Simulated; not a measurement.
# 1T-SnSe2 antidot lattice, bare edges (41 atoms): cheaper and dearer calculations compared, part 2 of 3

Aim: see how far forces and energy of 1T-SnSe2 antidot lattice, bare edges (41 atoms) move when the settings change, and what each change costs. A setting counts as converged where the r.m.s. difference of forces stays under 1 % of the r.m.s. force.

Kohn-Sham DFT, PBE, PAW (set soft_2, large core), plane waves.

The cell: 15 Sn and 26 Se. Beside vacuum, support functions can miss their usual error bounds without a warning. The main run has no spin polarisation. Only the Γ point is sampled in the main run, in a cell whose shortest periodic width is 13 Å.

So far. Step 4 (Functional PBEsol): Forces differ from the reference by 151 meV/Å r.m.s., 44 % of their size. Step 5 (Functional revPBE): Forces differ from the reference by 58 meV/Å r.m.s., 17 % of their size.

### 6. Functional RPBE

This functional strengthens the gradient correction of exchange, which tends to weaken binding against PBE.

This step: Kohn-Sham DFT, RPBE, PAW (set soft_2, large core), plane waves.

The input, input.yaml:

```yaml
crystal:
  lattice:
    - [13.19823, 0.0, 0.0]
    - [0.0, 15.24, 0.0]
    - [0.0, 0.0, 15.16]
  atoms:
    [... the 41 atom lines of step 2 ...]
kpoints:
  mp_grid: { grid: [1, 1, 1] }
hamiltonian:
  xc: rpbe
  pseudopotentials: { kind: paw, core: large }
scf:
  occupations: { method: gaussian, width: 0.05 }
output:
  forces: true
  populations: true
  dos:
    method: { smearing: { sigma: 0.1 } }
    de: 0.1
    projected: { site_lists: { Se: [Se], Sn: [Sn] } }
  eigenvalues: true
```

The run is started by

```console
> dft run input.yaml --threads 8 --pin off --max-ram 15872MiB --backend cpu --events-out ev --progress --plain --runs-dir out
```

Numbers of over 12 decimals in the logs are rounded to 6 here.

What it wrote:

```text
[...]
Crystal: 41 atoms, lattice volume = 3049.298 Å³
Basis set: ecut = 420 eV, 59541 PW (Γ), exchange–correlation on 180×216×216 points (8 copies of the dense FFT grid, shifted against one another)
Bands: 224, of which v1, the nominal top of the filled ones, is band 183 counted from 1 (182 counted from 0)
Symmetry: 1 space group operations
[...]
k-points: 1
[...]
SCF iter   1: F=—  HF=-157697.274902 eV  |F-HF|=—  |Δ(HF+E_count)|=         —  Δρ=1.85e-2  dr2=1.67e1  ethr=3.10e-3  ⟨swp⟩=8.0  Hψ=1094  notcnv=0  defer=8
[...]
SCF iter  18: F=—  HF=-157693.281594 eV  |F-HF|=—  |Δ(HF+E_count)|=  9.31e-10  Δρ=1.31e-6  dr2=1.76e-7  ethr=1.11e-10  ⟨swp⟩=2.0  Hψ=252  notcnv=0  defer=30
SCF iter  19: F=-157693.281594 eV  HF=-157693.281594 eV  |F-HF|=5.43e-8  |Δ(HF+E_count)|=   2.07e-8  Δρ=8.52e-7  dr2=7.35e-8  ethr=2.73e-11  ⟨swp⟩=20.0  Hψ=1513  notcnv=0
SCF 1 converged in 19 iterations: F = -157693.281594 eV  dr2 = 7.35e-8
[...]
SCF converged after 19 iterations
Free energy (F): -157693.281594 eV
[...]
Internal energy: -157693.260599 eV  (E = F + TS)
E sigma→0 (E₀):  -157693.271097 eV
Entropy (-TS):   -0.020995 eV (-0.512 meV/atom)
Fermi energy:    -0.780076 eV
[...]
Σ components = -157693.281594   (vs F -157693.281594, Δ=0.00e0)
--- Forces (eV/Å), atoms counted from 1 ---
  atom   1  Sn     0.13710817    -0.00733240     0.15542924
  atom   2  Se    -0.00459423    -0.18756844     0.84301865
  atom   3  Se     0.12534667    -0.00289312    -0.55252848
  atom   4  Sn     0.09721722    -0.22634951    -0.12548994
[...]
atom  41  Se     0.08217893    -0.26904230    -0.73968324
  max |Σ_I F_I| component: 1.06e-5 eV/Å
--- Band table (eV) ---
[...]
--- Löwdin populations: 41 sites ---
  site symbol       q [e]
     0     Sn     13.2697
     1     Se      6.2900
     2     Se      6.3142
[...]
40     Se      6.2945
  spilling = 0.005578 (of n_electrons = 366.000000)
```

Elapsed: 9.8 s, on 8 threads of Intel Xeon Platinum 8559C (Emerald Rapids), shared host; peak memory 2.7 GiB; 69 s of CPU time.

Forces differ from the reference by 80 meV/Å r.m.s., 23 % of their size.

### 7. Cutoff 600 eV

The basis is enlarged, to see how much basis error the reference still holds. It goes from 420 to 600 eV.

This step: Kohn-Sham DFT, PBE, PAW (set soft_2, large core), plane waves.

input.yaml, the sections that differ from step 6:

```yaml
hamiltonian:
  xc: pbe
  pseudopotentials: { kind: paw, core: large }
output:
  forces: true
  populations: true
  dos:
    method: { smearing: { sigma: 0.15 } }
    de: 0.1
    projected: { site_lists: { Se: [Se], Sn: [Sn] } }
  eigenvalues: true
basis:
  ecutwfc: "600 eV"
# crystal, kpoints, scf: as in step 6
```

What it wrote:

```text
[...]
Crystal: 41 atoms, lattice volume = 3049.298 Å³
Basis set: ecut = 600 eV, 101721 PW (Γ), exchange–correlation on 216×250×250 points (8 copies of the dense FFT grid, shifted against one another)
Bands: 224, of which v1, the nominal top of the filled ones, is band 183 counted from 1 (182 counted from 0)
Symmetry: 1 space group operations
[...]
k-points: 1
[...]
SCF iter   1: F=—  HF=-157410.833704 eV  |F-HF|=—  |Δ(HF+E_count)|=         —  Δρ=1.80e-2  dr2=1.64e1  ethr=3.10e-3  ⟨swp⟩=8.0  Hψ=1100  notcnv=0  defer=8
[...]
SCF iter  18: F=—  HF=-157406.498313 eV  |F-HF|=—  |Δ(HF+E_count)|=   2.45e-8  Δρ=1.01e-6  dr2=1.02e-7  ethr=7.08e-11  ⟨swp⟩=3.0  Hψ=293  notcnv=0  defer=30
SCF iter  19: F=-157406.498313 eV  HF=-157406.498313 eV  |F-HF|=2.75e-8  |Δ(HF+E_count)|=   7.39e-9  Δρ=5.64e-7  dr2=3.36e-8  ethr=2.73e-11  ⟨swp⟩=19.0  Hψ=1538  notcnv=0
SCF 1 converged in 19 iterations: F = -157406.498313 eV  dr2 = 3.36e-8
[...]
SCF converged after 19 iterations
Free energy (F): -157406.498313 eV
[...]
Internal energy: -157406.476585 eV  (E = F + TS)
E sigma→0 (E₀):  -157406.487449 eV
Entropy (-TS):   -0.021727 eV (-0.530 meV/atom)
Fermi energy:    -0.891604 eV
[...]
Σ components = -157406.498313   (vs F -157406.498313, Δ=0.00e0)
--- Forces (eV/Å), atoms counted from 1 ---
  atom   1  Sn     0.13122549    -0.00704617     0.15120069
  atom   2  Se    -0.00601452    -0.17236763     0.68231969
  atom   3  Se     0.12445681    -0.00419886    -0.40285197
  atom   4  Sn     0.08481067    -0.23059449    -0.12811301
[...]
atom  41  Se     0.08150017    -0.26978867    -0.57986256
  max |Σ_I F_I| component: 8.28e-6 eV/Å
--- Band table (eV) ---
[...]
--- Löwdin populations: 41 sites ---
  site symbol       q [e]
     0     Sn     13.2882
     1     Se      6.2824
     2     Se      6.3068
[...]
40     Se      6.2868
  spilling = 0.005529 (of n_electrons = 366.000000)
```

Wall time 17 s (8 threads); peak memory 4.2 GiB.

Forces differ from the reference by 1.0 meV/Å r.m.s., 0.29 % of their size, well within a tolerance of 1 %; the energy by -1.0 meV/atom. It took 17 s and 19 cycles; the reference's time can't be set against it, since the two runs asked for unlike analyses.

### 8. Support functions low

With localised support functions most steps grow linearly with size, though the diagonalisation grows faster unless the density matrix is cut; this run measures error and cost at this size.

This step: Kohn-Sham DFT, PBE, PAW (set soft_2, large core), localised support functions (low).

input.yaml, the sections that differ from step 7:

```yaml
scf:
  occupations: { method: gaussian, width: 0.05 }
  eigensolver: { kind: { support_functions: { accuracy: low } } }
  mixing: { beta: 0.4 }
  max_iter: 150
output:
  forces: true
  populations: true
  dos:
    method: { smearing: { sigma: 0.1 } }
    de: 0.1
    projected: { site_lists: { Se: [Se], Sn: [Sn] } }
# crystal, kpoints, hamiltonian: as in step 7
# basis: removed
```

What it wrote:

```text
Warning: scf.eigensolver.kind.support_functions: disabling space-group detection — the functions' gradient is summed over unrotated k-points, so no spatial operation reduces the k-mesh or symmetrises the density; time reversal is kept, so that k and −k are solved as one point where they differ and the mesh holds both, and exact exchange and, on two spinor components, a DFT+U term hold to it where the run has them: [...]
settings of this run that can trade accuracy for cost: scf.eigensolver.kind.support_functions; scf.eigensolver.kind.support_functions.accuracy: low [...]
[...]
Crystal: 41 atoms, lattice volume = 3049.298 Å³
Basis set: ecut = 420 eV, 59541 PW (Γ), exchange–correlation on 180×216×216 points (8 copies of the dense FFT grid, shifted against one another)
Bands: 220, of which v1, the nominal top of the filled ones, is band 183 counted from 1 (182 counted from 0)
Symmetry: 1 space group operations
k-points: 1
[...]
SCF iter   1: F=—  HF=-157370.097509 eV  |F-HF|=—  |Δ(HF+E_count)|=         —  Δρ=1.99e-2  dr2=1.82e1  ethr=1.00e-1
[...]
SCF iter  12: F=—  HF=-157406.501303 eV  |F-HF|=—  |Δ(HF+E_count)|=   7.37e-4  Δρ=8.53e-6  dr2=8.23e-6  ethr=7.31e-9  κ⁻¹=1.8e-5(r=7)
SCF iter  13: F=-157406.501716 eV  HF=-157406.501635 eV  |F-HF|=8.12e-5  |Δ(HF+E_count)|=   3.31e-4  Δρ=5.81e-6  dr2=2.83e-6  ethr=2.25e-9
SCF 1 converged in 13 iterations: F = -157406.505727 eV  dr2 = 2.83e-6
[...]
output.dos: on the support functions the solved levels are converged up to 3.644 eV from the Fermi level, so that the curves end at 3.014 eV, below the run's highest bands: a larger scf.n_extra_bands or scf.max_iter (beside forces or a stress its default or more) can extend them
SCF converged after 13 iterations
Stability not checked: this state was not tested for a lower state beside it, because the mixer in use, unlike msr1, does not test its closes by its own steps (another_mixer; see scf.mixing.algorithm and scf.lower_state_search)
Free energy (F): -157406.505727 eV
[...]
Internal energy: -157406.484047 eV  (E = F + TS)
E sigma→0 (E₀):  -157406.494887 eV
Entropy (-TS):   -0.021681 eV (-0.529 meV/atom)
Fermi energy:    -0.892258 eV
[...]
Σ components = -157406.505727   (vs F -157406.505727, Δ=0.00e0)
--- Forces (eV/Å), atoms counted from 1 ---
  atom   1  Sn     0.13107076    -0.00706780     0.15110758
  atom   2  Se    -0.00602432    -0.17230255     0.68224627
  atom   3  Se     0.12429777    -0.00419947    -0.40280553
  atom   4  Sn     0.08474455    -0.23068501    -0.12810935
[...]
atom  41  Se     0.08158654    -0.26976777    -0.57974558
  max |Σ_I F_I| component: 5.54e-4 eV/Å
--- Band table (eV) ---
[...]
guard bands above this table: 16 of the run's 220 bands (output.publish_guard_bands: true publishes all)
--- Löwdin populations: 41 sites ---
  site symbol       q [e]
     0     Sn     13.2881
     1     Se      6.2824
     2     Se      6.3068
[...]
40     Se      6.2868
  spilling = 0.005527 (of n_electrons = 366.000000)
[...]
```

The job ended after 33 s (8 threads; peak memory 3.9 GiB; 4.2 min of CPU time).

The program notes that the band table was not solved further than the SCF left it and it switched symmetry off. Further notices: vacuum switching off with vacuum.

Keys that differ from the reference: support_functions.accuracy = "low", scf.max_iter = 150 and scf.mixing.beta = 0.4.

Forces differ from the reference by 1.0 meV/Å r.m.s., 0.30 % of their size, within a tolerance of 1 %; the energy by -1.2 meV/atom. It took 33 s and 13 cycles; the reference's time can't be set against it, since the two runs asked for unlike analyses.

### 9. Cutoff 300 eV

The basis is cut, and this run measures the price in accuracy. It goes from 420 to 300 eV.

This step: Kohn-Sham DFT, PBE, PAW (set soft_2, large core), plane waves.

input.yaml, the sections that differ from step 8:

```yaml
scf:
  occupations: { method: gaussian, width: 0.05 }
output:
  forces: true
  populations: true
  dos:
    method: { smearing: { sigma: 0.15 } }
    de: 0.1
    projected: { site_lists: { Se: [Se], Sn: [Sn] } }
  eigenvalues: true
basis:
  ecutwfc: "300 eV"
# crystal, kpoints, hamiltonian: as in step 8
```

What it wrote:

```text
Warning: basis.ecutwfc = 300 eV is below the records' recommended 420 eV, and the density's cutoff is lower with it unless basis.ecutrho_ratio is high enough to keep the records' density cutoff: compare with a run at a higher cutoff
[...]
Crystal: 41 atoms, lattice volume = 3049.298 Å³
Basis set: ecut = 300 eV, 36057 PW (Γ), exchange–correlation on 150×180×180 points (8 copies of the dense FFT grid, shifted against one another)
Bands: 224, of which v1, the nominal top of the filled ones, is band 183 counted from 1 (182 counted from 0)
Symmetry: 1 space group operations
[...]
k-points: 1
[...]
SCF iter   1: F=—  HF=-157409.163736 eV  |F-HF|=—  |Δ(HF+E_count)|=         —  Δρ=1.79e-2  dr2=1.63e1  ethr=3.10e-3  ⟨swp⟩=8.0  Hψ=1104  notcnv=0  defer=7
[...]
SCF iter  18: F=-157404.821973 eV  HF=-157404.821973 eV  |F-HF|=6.00e-8  |Δ(HF+E_count)|=   5.73e-9  Δρ=8.44e-7  dr2=7.57e-8  ethr=2.73e-11  ⟨swp⟩=19.0  Hψ=1501  notcnv=0
SCF 1 converged in 18 iterations: F = -157404.821973 eV  dr2 = 7.57e-8
[...]
SCF converged after 18 iterations
Free energy (F): -157404.821973 eV
[...]
Internal energy: -157404.800493 eV  (E = F + TS)
E sigma→0 (E₀):  -157404.811233 eV
Entropy (-TS):   -0.021479 eV (-0.524 meV/atom)
Fermi energy:    -0.893845 eV
[...]
--- Forces (eV/Å), atoms counted from 1 ---
  atom   1  Sn     0.13133921    -0.00733971     0.15142357
  atom   2  Se    -0.00585526    -0.17220660     0.70314238
  atom   3  Se     0.12430125    -0.00417091    -0.42305376
  atom   4  Sn     0.08571381    -0.23028831    -0.12860177
  atom   5  Se    -0.01684832     0.25101899     0.48512477
  atom   6  Se    -0.05375025     0.24163652    -0.45789403
  atom   7  Sn    -0.24849007     0.13225684    -0.10854169
  atom   8  Se     0.12846324     0.38163218     0.38308059
  atom   9  Se     0.11932210     0.11614901    -0.58864870
  atom  10  Sn    -0.21301795    -0.38277128     0.27795725
  atom  11  Se    -0.18154492    -0.06142484     0.94156417
  atom  12  Sn    -0.06670844    -0.33649282     0.00850601
  atom  13  Se     0.15846805    -0.18656320     0.50592616
  atom  14  Se    -0.28472932     0.07134067    -0.99125010
[...]
atom  40  Se    -0.32392968    -0.27507441     0.29463659
  atom  41  Se     0.08133425    -0.27000118    -0.60072825
  max |Σ_I F_I| component: 9.92e-6 eV/Å
--- Band table (eV) ---
[...]
--- Löwdin populations: 41 sites ---
  site symbol       q [e]
     0     Sn     13.2882
     1     Se      6.2823
     2     Se      6.3067
[...]
40     Se      6.2868
  spilling = 0.005526 (of n_electrons = 366.000000)
```

Wall time 6.1 s (8 threads); peak memory 1.8 GiB; 41 s of CPU time.

The program notes that the cutoff lies under the one recommended for these potentials.

Forces differ from the reference by 9.9 meV/Å r.m.s., 2.9 % of their size, over a tolerance of 1 %; the energy by +40 meV/atom. The setting is coarser than the default on purpose.

### 10. K-mesh 2×2×1

Large cells are often run on few k-points; this run checks whether the reference had enough.

input.yaml, as its differences from that of step 9:

```diff
@@ -8,3 +8,3 @@
 kpoints:
-  mp_grid: { grid: [1, 1, 1] }
+  mp_grid: { grid: [2, 2, 1] }
 hamiltonian:
@@ -22,3 +22 @@
   eigenvalues: true
-basis:
-  ecutwfc: "300 eV"
```

What it wrote:

```text
[...]
Crystal: 41 atoms, lattice volume = 3049.298 Å³
Basis set: ecut = 420 eV, 59541 PW (Γ), exchange–correlation on 180×216×216 points (8 copies of the dense FFT grid, shifted against one another)
Bands: 224, of which v1, the nominal top of the filled ones, is band 183 counted from 1 (182 counted from 0)
Symmetry: 1 space group operations
[...]
k-points: 4
[...]
SCF iter   1: F=—  HF=-157410.731953 eV  |F-HF|=—  |Δ(HF+E_count)|=         —  Δρ=1.80e-2  dr2=1.57e1  ethr=3.10e-3  ⟨swp⟩=8.0  Hψ=4415  notcnv=0  defer=38
[...]
SCF iter  20: F=—  HF=-157406.531519 eV  |F-HF|=—  |Δ(HF+E_count)|=   3.19e-8  Δρ=1.34e-6  dr2=2.04e-7  ethr=1.10e-10  ⟨swp⟩=3.0  Hψ=1080  notcnv=0  defer=120
SCF iter  21: F=-157406.531519 eV  HF=-157406.531519 eV  |F-HF|=4.75e-8  |Δ(HF+E_count)|=   1.91e-8  Δρ=8.23e-7  dr2=7.40e-8  ethr=2.73e-11  ⟨swp⟩=18.2  Hψ=6488  notcnv=0
SCF 1 converged in 21 iterations: F = -157406.531519 eV  dr2 = 7.40e-8
[...]
SCF converged after 21 iterations
Free energy (F): -157406.531519 eV
[...]
Internal energy: -157406.490180 eV  (E = F + TS)
E sigma→0 (E₀):  -157406.510850 eV
Entropy (-TS):   -0.041339 eV (-1.008 meV/atom)
Fermi energy:    -0.812978 eV
[...]
Σ components = -157406.531519   (vs F -157406.531519, Δ=0.00e0)
--- Forces (eV/Å), atoms counted from 1 ---
  atom   1  Sn     0.13398984    -0.00268890     0.14750172
  atom   2  Se     0.01206807    -0.22531477     0.74649217
  atom   3  Se     0.07931501    -0.00317143    -0.36314794
  atom   4  Sn     0.18727936    -0.08442998    -0.09489021
[...]
atom  41  Se     0.07231548    -0.19845952    -0.63735643
  max |Σ_I F_I| component: 7.66e-6 eV/Å
--- Band table (eV) ---
[...]
--- Löwdin populations: 41 sites ---
  site symbol       q [e]
     0     Sn     13.2876
     1     Se      6.2732
     2     Se      6.2929
[...]
40     Se      6.2774
  spilling = 0.005503 (of n_electrons = 366.000000)
```

Wall time 53 s (8 threads); peak memory 12 GiB; 6.4 min of CPU time.

Forces differ from the reference by 89 meV/Å r.m.s., 26 % of their size, far over a tolerance of 1 %; the energy by -1.9 meV/atom. It took 53 s and 21 cycles; the reference's time can't be set against it, since the two runs asked for unlike analyses. This is the tighter run, so the reference isn't converged in this setting (nor is this run shown to be).

### 11. All settings compared

Each row is set against the plane-wave reference (Kohn-Sham DFT, PBE, PAW (set soft_2, large core), plane waves; r.m.s. force component 0.343 eV/Å). Energies are set beside the reference only for runs with its functional, potentials and electron count. Times are for 8 threads of Intel Xeon Platinum 8559C (Emerald Rapids), shared host. The reference's time includes grids, which some other runs skip.

```csv
run,"Δ force, r.m.s. (meV/Å)",share of r.m.s. force (%),Δ energy (meV/atom),cycles,time,host memory (GiB)
reference,-,-,-,19,11 s,2.7
"r2SCAN+rVV10 (small core, 500 eV)",162,47.2,-,13,2.2 min,9.9
functional PBEsol,151,44.1,-,18,9.5 s,2.7
functional revPBE,57.8,16.9,-,19,9.8 s,2.7
functional RPBE,79.7,23.3,-,19,9.8 s,2.7
cutoff 600 eV,1.01,0.295,-1.05,19,17 s,4.2
support functions low,1.04,0.304,-1.23,13,33 s,3.9
cutoff 300 eV,9.89,2.88,39.8,18,6.1 s,1.8
k-mesh 2×2×1,88.7,25.9,-1.86,21,53 s,12
```

[end of part 2 of 3]

[Logs are printed without paths, hosts, clocks, repeated set-up lines and the standing remarks that a program may print on its own settings, such as how far it seeks lower states.]

[Hosts, paths, dates, database ids (printed as entryN), source tags and the programs' standing remarks are cut or masked in the printed files.]
